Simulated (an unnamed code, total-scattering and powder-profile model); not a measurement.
**The PDF of Sr2CuS2Br2**

Space group I4/mmm (no. 139), a = 4.5369 Å, c = 16.4511 Å.

| site | atom | x | y | z |
| --- | --- | --- | --- | --- |
| 4e | Sr | 1/2 | 1/2 | 0.1205 |
| 4e | Br | 1/2 | 1/2 | 0.3123 |
| 2a | Cu | 0 | 0 | 0 |
| 4c | S | 1/2 | 0 | 0 |

A made-up structure: cell and coordinates come from a PBEsol relaxation of a made-up starting structure.

Simulated PDF in the usual small-box form: Gaussian pair peaks weighted by bi bj/⟨b⟩² (atomic numbers for X-rays), the baseline −4πρ₀r, resolution damping and a Fourier cut at Qmax. Settings: X-ray weights (bi = Z), Uiso Sr 0.0065, Br 0.0056, Cu 0.0066, S 0.0094 Å², Qmax 25 Å⁻¹, Qdamp 0.03 Å⁻¹, Qbroad 0.02 Å⁻¹, δ₂ 2.5 Å², r up to 12.0 Å.

Q: Where are the maxima of G(r), and which pairs make the first ones?

| maximum (Å) | G (Å⁻²) | heaviest pairs near it |
| --- | --- | --- |
| 2.26 | 0.0 | Cu–S 2.268 Å, 4 per Cu on average |
| 3.08 | 2.0 | Sr–S 3.013 Å, 4 per Sr on average; Sr–Br 3.155 Å, 1 per Sr on average; Br–Cu 3.088 Å, 1 per Br on average |
| 3.39 | 2.5 | Sr–Br 3.393 Å, 4 per Sr on average |
| 3.80 | 3.9 | Sr–Cu 3.771 Å, 4 per Sr on average; Br–Br 3.807 Å, 4 per Br on average; Br–S 3.831 Å, 4 per Br on average |

Weights bi bj/⟨b⟩² an atom pair: Sr–Sr 1.65, Sr–Br 1.52, Sr–Cu 1.26, Sr–S 0.70, Br–Br 1.40, Br–Cu 1.16, Br–S 0.64, Cu–Cu 0.96, Cu–S 0.53, S–S 0.29.

Further pairs under 3.3 Å, not among the heaviest above: S–S 3.208 Å, 4 per S.

Maxima of clear prominence from the shortest distance on, r in Å (G in Å⁻²): 2.26 (0.0), 3.08 (2.0), 3.39 (2.5), 3.80 (3.9), 4.53 (1.2), 5.49 (3.9), 6.01 (3.0), 6.40 (-0.6), 7.21 (4.7), 8.42 (0.4), 8.82 (5.8), 9.63 (2.8), 10.20 (-0.9), 10.91 (4.3), 11.71 (2.5).

The run (unnamed code, cell relaxation, PBEsol, spin-polarised, Sr2CuS2Br2, 7 atoms, k-mesh 9×9×9, cutoff 420 eV) took 2.9 min on 4 threads of Arm Neoverse V1, shared host.

[A formula made up here can match a known compound.]
